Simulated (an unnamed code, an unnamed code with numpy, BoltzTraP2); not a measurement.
```
! title: What limits the mobility in NaAgH2 (invented, CuAu-ordered zincblende type)
! method: DFT PBEsol, scalar-relativistic, plane waves, PAW
! program: the unnamed code and the unnamed code with numpy post-processing
! settings of one run: cutoff 420 eV, 8×8×6 k-mesh, fixed occupations
! cost: 3 runs, 2 min in all on 2 threads of Arm Neoverse V2, shared host (the runs of this entry)
! notes: The structure was built from a prototype and need not be the compound’s stable phase. The continuum model cannot tell whether a carrier traps itself on a few atoms, as holes do in many halides and oxides. Two models stand side by side: the polaron model dresses the carrier and counts polar modes alone, while the relaxation-time model keeps the bare mass and adds acoustic and impurity scattering, so their mobilities need not agree. Hellwarth’s formula also reads low where kT is well under the phonon energy, by about 3kT/2ħω. These are closed-form models on parabolic, isotropic bands, good for trends. [rest of the remark cut]
! electron polaron: α = 0.436, binding 42.8 meV, Hellwarth mobility (polar modes) 305 cm²/Vs at 300 K
! hole polaron: α = 0.448, binding 44 meV, Hellwarth mobility (polar modes) 274 cm²/Vs at 300 K
! electron mobility, model, 300 K, 1e17 cm⁻³: 410 cm²/Vs
! hole mobility, model, 300 K, 1e17 cm⁻³: 423 cm²/Vs
! electron hydrogenic level: 81.4 meV, effective-mass donor or acceptor, conductivity mass and static constant
! electron bohr radius: 8.95 Å
! hole hydrogenic level: 87.8 meV, effective-mass donor or acceptor, conductivity mass and static constant
! hole bohr radius: 8.29 Å
! Fröhlich estimate of the gap shift: -85.9 meV, zero-point, weak-coupling estimate
! Wannier exciton binding: 90.9, 42.2 meV, with eps_inf and with eps_static
CELL_PARAMETERS angstrom
3.30822 0.00000 0.00000
0.00000 3.30822 0.00000
0.00000 0.00000 4.74896
ATOMIC_POSITIONS crystal
Na 0.00000 0.00000 0.00000
Ag 0.50000 0.50000 0.50000
H 0.00000 0.50000 0.31467
H 0.50000 0.00000 0.68533
```

[Launcher and loader lines and one remark on files are left out of these logs.]

[Logs are printed without paths, hosts, clocks, repeated set-up lines and the standing remarks that a program may print on its own settings, such as how far it seeks lower states.]

[Hosts, paths, dates, database ids (printed as entryN), source tags and the programs' standing remarks are cut or masked in the printed files.]
